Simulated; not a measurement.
# SrPdN (built on the sites of a database entry of BaAsPd): phonon inputs changed, part 2 of 2

Wanted: the effect of changed and faulty phonon settings on SrPdN (built on the sites of a database entry of BaAsPd).

DFT PBE+D3(BJ), scalar-relativistic, plane waves, PAW.

So far, highest frequency on the path or at a solved wavevector (cm⁻¹): step 3 (response at finite wavevector) 371.

The structure was built from a prototype and need not be the compound's stable phase.

**4. Test: a smaller cell**

The change under test: a smaller cell. A smaller cell should stiffen most modes. Against the base run the input also has a 2×2×2 q mesh, a 16×16×12 k mesh and a cap on SCF iterations.

The input, input.yaml:

```yaml
crystal:
  lattice:
    - [3.5821792143, 0.0, 0.0]
    - [-1.7910896072, 3.1022582005, 0.0]
    - [0.0, 0.0, 3.8583442963]
  atoms:
    - { symbol: Sr, position: [0.0, 0.0, 0.0] }
    - { symbol: "N", position: [0.6666666667, 0.3333333333, 0.5] }
    - { symbol: Pd, position: [0.3333333333, 0.6666666667, 0.5] }
kpoints:
  mp_grid: { grid: [16, 16, 12] }
hamiltonian:
  xc: pbe
  dispersion: d3bj
scf:
  occupations: { method: methfessel_paxton, width: 0.2 }
  max_iter: 70
output:
  eigenvalues: true
phonons:
  method: dfpt
  qmesh: [2, 2, 2]
  temperatures: { t_max: 1000, t_step: 50 }
  qpath:
    path:
      - [[0.0, 0.0, 0.0], [0.5, 0.0, 0.0], [0.33333333, 0.33333333, 0.0], [0.0, 0.0, 0.0], [0.0, 0.0, 0.5], [0.5, 0.0, 0.5], [0.33333333, 0.33333333, 0.5], [0.0, 0.0, 0.5]]
      - [[0.5, 0.0, 0.5], [0.5, 0.0, 0.0]]
      - [[0.33333333, 0.33333333, 0.5], [0.33333333, 0.33333333, 0.0]]
    npoints: 10
```

Run with:

```sh
> dft run input.yaml --threads 8 --pin off --max-ram 14336MiB --backend cpu --events-out ev --progress --plain --runs-dir out
```

Numbers of over 12 decimals in the logs are rounded to 6 here.

What it wrote:

```text
[...]
Crystal: 3 atoms, lattice volume = 42.877 Å³
Basis set: ecut = 420 eV, 835 PW (Γ), exchange–correlation on 48×48×54 points (8 copies of the dense FFT grid, shifted against one another)
Bands: 21, of which v1, the nominal top of the filled ones, is band 17 counted from 1 (16 counted from 0)
Symmetry: 12 space group operations
k-points: 210 of 3072 (time reversal used)
[...]
SCF iter   1: F=—  HF=-10901.913796 eV  |F-HF|=—  |Δ(HF+E_count)|=         —  Δρ=9.67e-3  dr2=7.20e-2  ethr=1.77e-3  ⟨swp⟩=6.1  Hψ=23699  notcnv=0
[...]
SCF iter  12: F=-10901.902367 eV  HF=-10901.902367 eV  |F-HF|=0.00e0  |Δ(HF+E_count)|=  5.46e-12  S|Δr|=    0.00e0  Δρ=8.00e-8  dr2=2.37e-12  ethr=1.00e-12  ⟨swp⟩=7.0  Hψ=20506  notcnv=0
SCF 1 converged in 12 iterations: F = -10901.902367 eV  dr2 = 2.37e-12
[...]
SCF converged after 12 iterations
[...]
Free energy (F): -10901.902367 eV
[...]
Internal energy: -10901.906331 eV  (E = F + TS)
E sigma→0 (E₀):  -10901.903358 eV
Entropy (-TS):   0.003964 eV (1.321 meV/atom)
Fermi energy:    15.806657 eV
[...]
--- Band table (eV; the first three rows and the last of 210) ---
  k-point 0: bands = [... 13 lower, 12.5462, 13.8851, 16.7741, 17.4809, 17.4809, 18.6504, 20.8151, 20.8151]
  k-point 1: bands = [... 13 lower, 12.5401, 13.7757, 16.9318, 17.5091, 17.5091, 18.6669, 20.7627, 20.7627]
  k-point 2: bands = [... 13 lower, 12.5184, 13.5213, 17.3521, 17.5939, 17.5939, 18.6890, 20.6675, 20.6675]
  k-point 209: bands = [... 13 lower, 13.1145, 13.2908, 13.8394, 15.1164, 17.5913, 21.0062, 21.9251, 22.3999]
[...]
ASR residual: 7.344e-5 → 0.000e0 eV/Å²; symmetrization residual: 7.946e-6 eV/Å²
[...]
ASR residual per site (eV/Å²): 7.34e-5 5.37e-5 7.18e-5
  Γ frequencies (cm⁻¹): -120.49 0.00 0.00 0.00 161.01 161.01 230.37 483.37 483.37
--- Phonons (arbitrary-q DFPT): 4 irreducible q on the 2×2×2 mesh ---
[...]
interpolated dispersion: 93 rows × 9 modes
[...]
```

Elapsed: 2.2 min, on 8 threads of Arm Neoverse V2, shared host; peak memory 1.4 GiB.

The run finished. A setting was moved off its sound value on purpose, so it serves as a test and not as the result.

The fault put into the input: a cell 5 % too short on each side.

**5. Test: a typed displacement of 0.03 Å**

The change under test: a typed displacement of 0.03 Å. A short step drowns in force noise and a long one picks up anharmonic terms. Against the base run the input also has finite displacements, to which this key belongs, in place of linear response, in a 2×2×2 supercell and a 16×16×12 k mesh.

input.yaml, as its differences from that of step 4:

```diff
@@ -2,5 +2,5 @@
   lattice:
-    - [3.5821792143, 0.0, 0.0]
-    - [-1.7910896072, 3.1022582005, 0.0]
-    - [0.0, 0.0, 3.8583442963]
+    - [3.7707149625, 0.0, 0.0]
+    - [-1.8853574812, 3.2655349479, 0.0]
+    - [0.0, 0.0, 4.0614150488]
   atoms:
@@ -16,3 +16,2 @@
   occupations: { method: methfessel_paxton, width: 0.2 }
-  max_iter: 70
 output:
@@ -20,4 +19,4 @@
 phonons:
-  method: dfpt
-  qmesh: [2, 2, 2]
+  method: fd
+  supercell: [2, 2, 2]
   temperatures: { t_max: 1000, t_step: 50 }
@@ -29 +28,2 @@
     npoints: 10
+  amplitude: 0.03
```

What it wrote:

```text
Engine: dft, aarch64-unknown-linux-gnu
Pseudopotentials: kind: paw
Pseudopotential: Sr, paw, valence charge 10, recommended cutoff 420 eV (normal), Sr.paw
Pseudopotential: N, paw, valence charge 5, recommended cutoff 420 eV (normal), N.paw
Pseudopotential: Pd, paw, valence charge 18, recommended cutoff 420 eV (normal), Pd.paw
Functional definition: PBE
  parameter kappa = 0.804
  parameter beta = 0.066725
  exchange = pbe_x(kappa = kappa, mu = beta*pi^2/3)
  correlation = pbe_c(beta = beta)
Crystal: 24 atoms, lattice volume = 400.079 Å³
Basis set: ecut = 420 eV, 7815 PW (Γ), exchange–correlation on 108×108×120 points (8 copies of the dense FFT grid, shifted against one another)
Bands: 152, of which v1, the nominal top of the filled ones, is band 132 counted from 1 (131 counted from 0)
Symmetry: 96 space group operations
k-points: 40 of 384 (time reversal used)
Non-local potential: Sr, projectors of the file, l = 0: 3, l = 1: 2, l = 2: 2
Non-local potential: N, projectors of the file, l = 0: 2, l = 1: 2, l = 2: 1
Non-local potential: Pd, projectors of the file, l = 0: 2, l = 1: 2, l = 2: 2, l = 3: 1
PAW form: soft (Blöchl's): semilocal exchange-correlation on the pseudo side does not see the compensation charge
PAW one-centre angular grid: Sr, 110 points (default); XC on 64 Gauss nodes
PAW one-centre angular grid: N, 110 points (default); XC on 64 Gauss nodes
PAW one-centre angular grid: Pd, 590 points (default); XC on 64 Gauss nodes
Initial density: handed on by an earlier stage of this run
Initial wavefunctions: those handed on with the density
Functional: x = pbe(κ = 0.804, μ = 0.219515), c = pbe(β = 0.066725)
SCF iter   1: F=—  HF=-87218.667378 eV  |F-HF|=—  |Δ(HF+E_count)|=         —  Δρ=2.07e-7  dr2=1.32e-10  ethr=3.79e-12  ⟨swp⟩=3.0  Hψ=15680  notcnv=0
preconditioner: auto → Kerker (q_TF=auto, 2.546 Å⁻¹)  [metal: Δε(μ)=0.040 eV  Ē_g=9.886 eV  σ=0.200 eV  W_gap=0.17  n_scr=120 (ndim 8)  ℏωp=25.2 eV  f_vac=0.000  D(μ)=7.16/eV (n_scr^D=28)]
SCF iter   2: F=-87218.667378 eV  HF=-87218.667378 eV  |F-HF|=2.91e-11  |Δ(HF+E_count)|=  5.82e-11  S|Δr|=    0.00e0  Δρ=1.38e-7  dr2=6.67e-11  ethr=1.00e-12  ⟨swp⟩=3.0  Hψ=14217  notcnv=0
SCF 1 converged in 2 iterations: F = -87218.667378 eV  dr2 = 6.67e-11
[...]
phonons: the bands overlap, so this run is a metal and interpolates without the dipole-dipole term. If the crystal is really an insulator or semiconductor, its LO-TO splitting is missing
Symmetry: 2 space group operations
k-points: 136 of 384 (time reversal used)
[...]
SCF 2 converged in 11 iterations: F = -87218.665118 eV  dr2 = 7.11e-11
[...]
Symmetry: 6 space group operations
k-points: 50 of 384 (time reversal used)
[...]
SCF 3 converged in 11 iterations: F = -87218.664900 eV  dr2 = 2.22e-11
[...]
```

Wall time 4.9 min (8 threads); peak memory 6.6 GiB.

The run was cut off at the time limit after its SCF cycle had converged; no result of it is taken.

The program's message: “Warning: RAYON”

**6. Results**

* highest optical mode at the zone centre (no LO-TO term), base: 316 cm⁻¹
* lowest optical zone-centre mode, base: -69.6 cm⁻¹

**Reading.** With a smaller cell the modes at Γ move by up to 167.6 cm⁻¹, and the result is not to be trusted. With a typed displacement of 0.03 Å the run was stopped at its time limit after 296 s, which says nothing on the setting. The base run itself has imaginary modes: it ran to its end, but the structure is not a minimum. With no gap, or one that is small against the smearing, the frequencies hang on the k mesh and the smearing, most of all near Kohn anomalies. The phonon runs are without spin polarisation, although the cell has an odd electron count. A phonon run warned that its eigensolver left some bands unconverged in a pass. In the phonons the program treats the change of the C6 weights of the dispersion term with coordination only in part. The starting cell was built on a prototype and not taken from a measurement, so the phase need not exist. These are harmonic frequencies at zero temperature: anharmonic shifts, linewidths and thermal expansion are left out.

[Logs are printed without paths, hosts, clocks, repeated set-up lines and the standing remarks that a program may print on its own settings, such as how far it seeks lower states.]

[Hosts, paths, dates, database ids (printed as entryN), source tags and the programs' standing remarks are cut or masked in the printed files.]
